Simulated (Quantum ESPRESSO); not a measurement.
# Work-function anisotropy of V, part 4 of 6

Which face of V holds its electrons most tightly, and does packing explain the order?

Quantum ESPRESSO 7.5; plane-wave DFT, PBE, PseudoDojo norm-conserving pseudopotentials.

So far. Step 6 (Potential by pp.x of (110)): On (110) the work function under LDA lies +0.22 eV from PBE's. Step 7 (Relaxing the ions of (100), PBE): The relaxation lowers the energy by 67 meV an atom. On the free atoms the largest force ends at 0.000 eV/Å.

**8. SCF with pw.x of (100), PBE**

Level of this step: plane-wave DFT, PBE, PseudoDojo norm-conserving pseudopotentials (Quantum ESPRESSO 7.5).

Input file 100.pbe.in:

```
&control
  prefix = '100.pbe'
  outdir = './out'
  pseudo_dir = './pseudo'
  calculation = 'scf'
  tprnfor = .true.
/
&system
  ibrav = 0
  nat = 5
  ntyp = 1
  ecutwfc = 76
  ecutrho = 304
  occupations = 'smearing'
  smearing = 'mv'
  degauss = 0.02
/
&electrons
  conv_thr = 1e-07
  mixing_beta = 0.4
  electron_maxstep = 120
  mixing_mode = 'local-TF'
/
ATOMIC_SPECIES
  V   50.9415  V.dojo-sr-pbe-0.4.1-standard.upf
CELL_PARAMETERS angstrom
  3.02000000000000 0.00000000000000 0.00000000000000
  0.00000000000000 3.02000000000000 0.00000000000000
  0.00000000000000 0.00000000000000 22.04000000000000
ATOMIC_POSITIONS crystal
  V   0.000000000000 0.000000000000 0.373513428500
  V   0.500000000000 0.500000000000 0.431190400300
  V   0.000000000000 0.000000000000 0.500000000000
  V   0.500000000000 0.500000000000 0.568809599700
  V   0.000000000000 0.000000000000 0.626486571500
K_POINTS automatic
  10 10 1 0 0 0
```

On the command line:

```sh
> OMP_NUM_THREADS=1 mpirun -n 4 pw.x -nk 4 -in 100.pbe.in > 100.pbe.out
```

The program printed:

```text
[banner, memory and clock lines left out]
Program PWSCF v.7.5 starts
[citation notice left out]

[...]
Message from routine setup:
[...]
bravais-lattice index     =            0
     lattice parameter (alat)  =       5.7070  a.u.
     unit-cell volume          =    1356.5071 (a.u.)^3
     number of atoms/cell      =            5
     number of atomic types    =            1
     number of electrons       =        65.00
     number of Kohn-Sham states=           40
     kinetic-energy cutoff     =      76.0000  Ry
     charge density cutoff     =     304.0000  Ry
     scf convergence threshold =      1.0E-07
     mixing beta               =       0.4000
     number of iterations used =            8  local-TF  mixing
     Exchange-correlation= PBE
                           (   1   4   3   4   0   0   0)

[...]
PseudoPot. # 1 for V  read from file:
     ./pseudo/V.dojo-sr-pbe-0.4.1-standard.upf
     Pseudo is Norm-conserving + core correction, Zval = 13.0
     Generated using ONCVPSP code by D. R. Hamann
     Using radial grid of 1536 points,  6 beta functions with:
                l(1) =   0
                l(2) =   0
                l(3) =   1
                l(4) =   1
                l(5) =   2
                l(6) =   2

     atomic species   valence    mass     pseudopotential
     V                13.00    50.94150     V ( 1.00)

     16 Sym. Ops., with inversion, found

[...]
number of k points=    21  Marzari-Vanderbilt smearing, width (Ry)=  0.0200
[...]
Dense  grid:   121407 G-vectors     FFT dimensions: (  32,  32, 240)

     Initial potential from superposition of free atoms

     starting charge      64.9948, renormalised to      65.0000

     negative rho (up, down):  5.506E-05 0.000E+00
     Starting wfcs are   50 randomized atomic wfcs

     per-process dynamical memory:   137.3 Mb

     Self-consistent Calculation

     iteration #  1     ecut=    76.00 Ry     beta= 0.40
     Davidson diagonalization with overlap
     ethr =  1.00E-02,  avg # of iterations =  3.0

     total energy              =    -737.78866912 Ry
     estimated scf accuracy    <       6.26304646 Ry

     iteration #  2     ecut=    76.00 Ry     beta= 0.40
[...]
total energy              =    -737.88264036 Ry
     estimated scf accuracy    <       1.14399660 Ry

     iteration #  3     ecut=    76.00 Ry     beta= 0.40
[...]
total energy              =    -737.72762103 Ry
     estimated scf accuracy    <       0.67859248 Ry

     iteration #  4     ecut=    76.00 Ry     beta= 0.40
[...]
total energy              =    -737.64734673 Ry
     estimated scf accuracy    <       5.73987066 Ry

     iteration #  5     ecut=    76.00 Ry     beta= 0.40
[...]
total energy              =    -737.87603884 Ry
     estimated scf accuracy    <       0.10835662 Ry

     iteration #  6     ecut=    76.00 Ry     beta= 0.40
[...]
total energy              =    -737.82887639 Ry
     estimated scf accuracy    <       1.66710603 Ry

[...]
iteration # 25     ecut=    76.00 Ry     beta= 0.40
[...]
negative rho (up, down):  1.097E-05 0.000E+00

[...]
total energy              =    -737.88369733 Ry
     estimated scf accuracy    <       0.00000608 Ry

     iteration # 26     ecut=    76.00 Ry     beta= 0.40
[...]
negative rho (up, down):  3.579E-06 0.000E+00

[...]
total energy              =    -737.88369882 Ry
     estimated scf accuracy    <       0.00000098 Ry

     iteration # 27     ecut=    76.00 Ry     beta= 0.40
[...]
negative rho (up, down):  1.406E-05 0.000E+00

[...]
total energy              =    -737.88369890 Ry
     estimated scf accuracy    <       0.00000095 Ry

     iteration # 28     ecut=    76.00 Ry     beta= 0.40
[...]
End of self-consistent calculation

          k = 0.0000 0.0000 0.0000 ( 15083 PWs)   bands (ev):

   -60.7547 -60.7488 -60.4960 -60.1862 -60.1591 -34.7193 -34.7094 -34.5965
   -34.5965 -34.5692 -34.5692 -34.4488 -34.2853 -34.2853 -34.1086 -33.9161
   -33.8956 -33.8956 -33.8195 -33.8195  -2.8370  -1.4151   0.2156   0.2546
     0.5607   0.8829   1.0323   2.6146   3.3886   3.4346   3.4468   3.6601
     3.6601   3.7646   3.7646   3.7745   3.9467   3.9470   4.5960   4.9306

          k = 0.0000 0.1000 0.0000 ( 15118 PWs)   bands (ev):

   -60.7498 -60.7445 -60.4928 -60.1879 -60.1634 -34.7378 -34.7233 -34.6025
   -34.6002 -34.5836 -34.5588 -34.4146 -34.3393 -34.2823 -34.0555 -33.9613
   -33.9039 -33.8593 -33.8392 -33.8326  -2.6454  -1.2500   0.3032   0.3621
     0.6612   0.8973   1.1468   2.5568   3.1914   3.1962   3.2932   3.4035
     3.6306   3.6708   3.8304   3.9307   4.0962   4.2729   4.5574   4.8354

[...]
the Fermi energy is     3.3064 ev

!    total energy              =    -737.88369892 Ry
     estimated scf accuracy    <       0.00000003 Ry
     smearing contrib. (-TS)   =       0.00339749 Ry
     internal energy E=F+TS    =    -737.88709640 Ry

     The total energy is F=E-TS. E is the sum of the following terms:
     one-electron contribution =   -5461.41629389 Ry
     hartree contribution      =    2729.81102276 Ry
     xc contribution           =    -114.31075834 Ry
     ewald contribution        =    2108.02893306 Ry

     convergence has been achieved in  28 iterations

     Forces acting on atoms (cartesian axes, Ry/au):

     atom    1 type  1   force =     0.00000000    0.00000000   -0.00054260
     atom    2 type  1   force =     0.00000000    0.00000000    0.00002346
     atom    3 type  1   force =     0.00000000    0.00000000    0.00000000
     atom    4 type  1   force =     0.00000000    0.00000000   -0.00002346
     atom    5 type  1   force =     0.00000000    0.00000000    0.00054260

     Total force =     0.000768     Total SCF correction =     0.000492
     SCF correction compared to forces is large: reduce conv_thr to get better values

[...]
```

It took 6.3 min on 4 MPI ranks of AMD EPYC 7571, shared host; peak memory 0.85 GiB; 25 min of CPU time.

Read from the output:

```
free energy  : -10039.4192 eV
Fermi energy : 3.306 eV
```

**9. Electrostatic potential of (100)**

Input file 100.pbe.pot.in:

```
&inputpp
  prefix = '100.pbe'
  outdir = './out'
  filplot = '100.pbe.pot.dat'
  plot_num = 11
/
```

On the command line:

```sh
> OMP_NUM_THREADS=1 mpirun -n 4 pp.x -in 100.pbe.pot.in > 100.pbe.pot.out
```

The program printed:

```text
[banner, memory and clock lines left out]
Program POST-PROC v.7.5 starts

          URL

     ./out/100.pbe.save/

     IMPORTANT: XC functional enforced from input :
     Exchange-correlation= PBE
                           (   1   4   3   4   0   0   0)
     Any further DFT definition will be discarded
     Please, verify this is what you really want

     Calling punch_plot, plot_num =  11
     Writing data to file  100.pbe.pot.dat
     Message from routine chdens:
     namelist plot not found or invalid, exiting
```

It took 2.4 s on 4 MPI ranks; peak memory 0.19 GiB.

This step gave:

* work function of the upper face: 3.693 eV
* slope of the potential above: 6.09e-4 eV/Å
* upper vacuum line continued to the top atoms, over the Fermi level: 3.690 eV
* work function of the lower face: 3.693 eV
* slope of the potential below: -4.58e-4 eV/Å
* lower vacuum line continued to the bottom atoms, over the Fermi level: 3.691 eV

The potential energy, planar mean oscillates, so the rows of the table below give means over windows of 1.38 Å about each position, cut where the curve ends. Its maxima inside the range that stand out by 2 % of the span (Å: eV): 8.9: -9.47, 10.3: -5.58, 11.8: -5.58, 13.1: -9.47. Its minima: 8.3: -20.7, 9.5: -20.4, 11.0: -20.3, 12.6: -20.4, 13.8: -20.7.

Electrostatic potential energy of an electron; zero at the Fermi level. The potential energy, planar mean by z; means over each step:

```
z (Å)  potential energy, planar mean (eV)
 0.69                                3.69
 2.07                                3.69
 3.45                                3.69
 4.83                                3.67
 6.21                                3.15
 7.59                               -6.74
 8.97                               -15.3
10.35                               -11.5
11.73                               -11.5
13.11                               -15.3
14.49                               -6.08
15.87                                3.20
17.25                                3.67
18.63                                3.69
20.01                                3.69
21.39                                3.69
```

**10. Ground state of (100), LDA**

Level of this step: plane-wave DFT, LDA, PseudoDojo norm-conserving pseudopotentials (Quantum ESPRESSO 7.5).

100.lda.in is the input of step 8 with these lines changed:

```diff
@@ -1,3 +1,3 @@
 &control
-  prefix = '100.pbe'
+  prefix = '100.lda'
   outdir = './out'
@@ -24,3 +24,3 @@
 ATOMIC_SPECIES
-  V   50.9415  V.dojo-sr-pbe-0.4.1-standard.upf
+  V   50.9415  V.dojo-sr-lda-0.4.1-standard.upf
 CELL_PARAMETERS angstrom
```

On the command line:

```sh
> OMP_NUM_THREADS=1 mpirun -n 4 pw.x -nk 4 -in 100.lda.in > 100.lda.out
```

The program printed:

```text
[banner, memory and clock lines left out]
Program PWSCF v.7.5 starts
[...]
Message from routine setup:
[...]
number of electrons       =        65.00
     number of Kohn-Sham states=           40
     kinetic-energy cutoff     =      76.0000  Ry
     charge density cutoff     =     304.0000  Ry
[...]
number of k points=    21  Marzari-Vanderbilt smearing, width (Ry)=  0.0200
[...]
Dense  grid:   121407 G-vectors     FFT dimensions: (  32,  32, 240)
[...]
negative rho (up, down):  5.281E-05 0.000E+00
     Starting wfcs are   50 randomized atomic wfcs
[...]
estimated scf accuracy    <       6.02979604 Ry
[...]
estimated scf accuracy    <       1.12130404 Ry
[...]
estimated scf accuracy    <       0.65644383 Ry
[...]
estimated scf accuracy    <       5.56630444 Ry
[...]
estimated scf accuracy    <       0.56899487 Ry
[...]
estimated scf accuracy    <       4.41014283 Ry
[...]
estimated scf accuracy    <       1.68086252 Ry
[...]
estimated scf accuracy    <       0.25142759 Ry
[...]
estimated scf accuracy    <       1.74338064 Ry
[...]
estimated scf accuracy    <       1.69631315 Ry
[...]
estimated scf accuracy    <       2.09553232 Ry
[...]
negative rho (up, down):  6.597E-03 0.000E+00
[...]
estimated scf accuracy    <       1.42053644 Ry
[...]
negative rho (up, down):  7.329E-03 0.000E+00
[...]
estimated scf accuracy    <       4.09851751 Ry
[...]
negative rho (up, down):  5.717E-04 0.000E+00
[...]
estimated scf accuracy    <       1.79349198 Ry
[...]
negative rho (up, down):  1.182E-02 0.000E+00
[...]
estimated scf accuracy    <       0.18067303 Ry
[...]
negative rho (up, down):  2.295E-02 0.000E+00
[...]
estimated scf accuracy    <       0.06970158 Ry
[...]
negative rho (up, down):  1.027E-02 0.000E+00
[...]
estimated scf accuracy    <       0.01111699 Ry
[...]
negative rho (up, down):  1.010E-02 0.000E+00
[...]
estimated scf accuracy    <       0.01545637 Ry
[...]
negative rho (up, down):  5.864E-03 0.000E+00
[...]
estimated scf accuracy    <       0.00855705 Ry
[...]
negative rho (up, down):  3.899E-03 0.000E+00
[...]
estimated scf accuracy    <       0.01043640 Ry
[...]
negative rho (up, down):  4.856E-03 0.000E+00
[...]
estimated scf accuracy    <       0.00066697 Ry
[...]
negative rho (up, down):  2.670E-03 0.000E+00
[...]
estimated scf accuracy    <       0.00145530 Ry
[...]
negative rho (up, down):  1.036E-03 0.000E+00
[...]
estimated scf accuracy    <       0.00010283 Ry
[...]
negative rho (up, down):  1.220E-03 0.000E+00
[...]
estimated scf accuracy    <       0.00031398 Ry
[...]
estimated scf accuracy    <       0.00002535 Ry
[...]
negative rho (up, down):  6.561E-06 0.000E+00
[...]
estimated scf accuracy    <       0.00055677 Ry
[...]
negative rho (up, down):  8.842E-07 0.000E+00
[...]
estimated scf accuracy    <       0.00012097 Ry
[...]
estimated scf accuracy    <       0.00000115 Ry
[...]
negative rho (up, down):  1.655E-06 0.000E+00
[...]
estimated scf accuracy    <       0.00000196 Ry
[...]
estimated scf accuracy    <       0.00000023 Ry
[...]
estimated scf accuracy    <       0.00000105 Ry
[...]
the Fermi energy is     3.0137 ev
!    total energy              =    -737.37162300 Ry
     estimated scf accuracy    <       0.00000003 Ry
     smearing contrib. (-TS)   =       0.00355995 Ry
     internal energy E=F+TS    =    -737.37518295 Ry
[...]
one-electron contribution =   -5462.12130714 Ry
     hartree contribution      =    2729.81470386 Ry
     xc contribution           =    -113.09751272 Ry
     ewald contribution        =    2108.02893306 Ry
     convergence has been achieved in  32 iterations
[...]
Total force =     0.043116     Total SCF correction =     0.000392
[...]
```

Elapsed: 8.2 min, on 4 MPI ranks; peak memory 0.85 GiB.

Numbers from this step:

```
free energy  : -10032.4520 eV
Fermi energy : 3.014 eV
```

**11. Electrostatic potential of (100)**

Input file 100.lda.pot.in:

```
&inputpp
  prefix = '100.lda'
  outdir = './out'
  filplot = '100.lda.pot.dat'
  plot_num = 11
/
```

On the command line:

```sh
> OMP_NUM_THREADS=1 mpirun -n 4 pp.x -in 100.lda.pot.in > 100.lda.pot.out
```

Elapsed: 2.1 s, on 4 MPI ranks; peak memory 0.18 GiB; 7.1 s of CPU time.

This step gave:

| Item | Value |
| --- | --- |
| work function of the upper face | 3.964 eV |
| slope of the potential above | 4.94e-4 eV/Å |
| upper vacuum line continued to the top atoms, over the Fermi level | 3.961 eV |
| work function of the lower face | 3.964 eV |
| slope of the potential below | -3.70e-4 eV/Å |
| lower vacuum line continued to the bottom atoms, over the Fermi level | 3.962 eV |

On (100) the work function under LDA lies +0.27 eV from PBE's.

(Part 4 of 6 ends here.)

[Logs are printed without paths, hosts, clocks, repeated set-up lines and the standing remarks that a program may print on its own settings, such as how far it seeks lower states.]

[Hosts, paths, dates, database ids (printed as entryN), source tags and the programs' standing remarks are cut or masked in the printed files.]

[Maps of the electrostatic potential energy from the unnamed code leave out the sawtooth potential of an applied field or a dipole correction, so their vacuum need not be flat; planar profiles and work functions include it.]
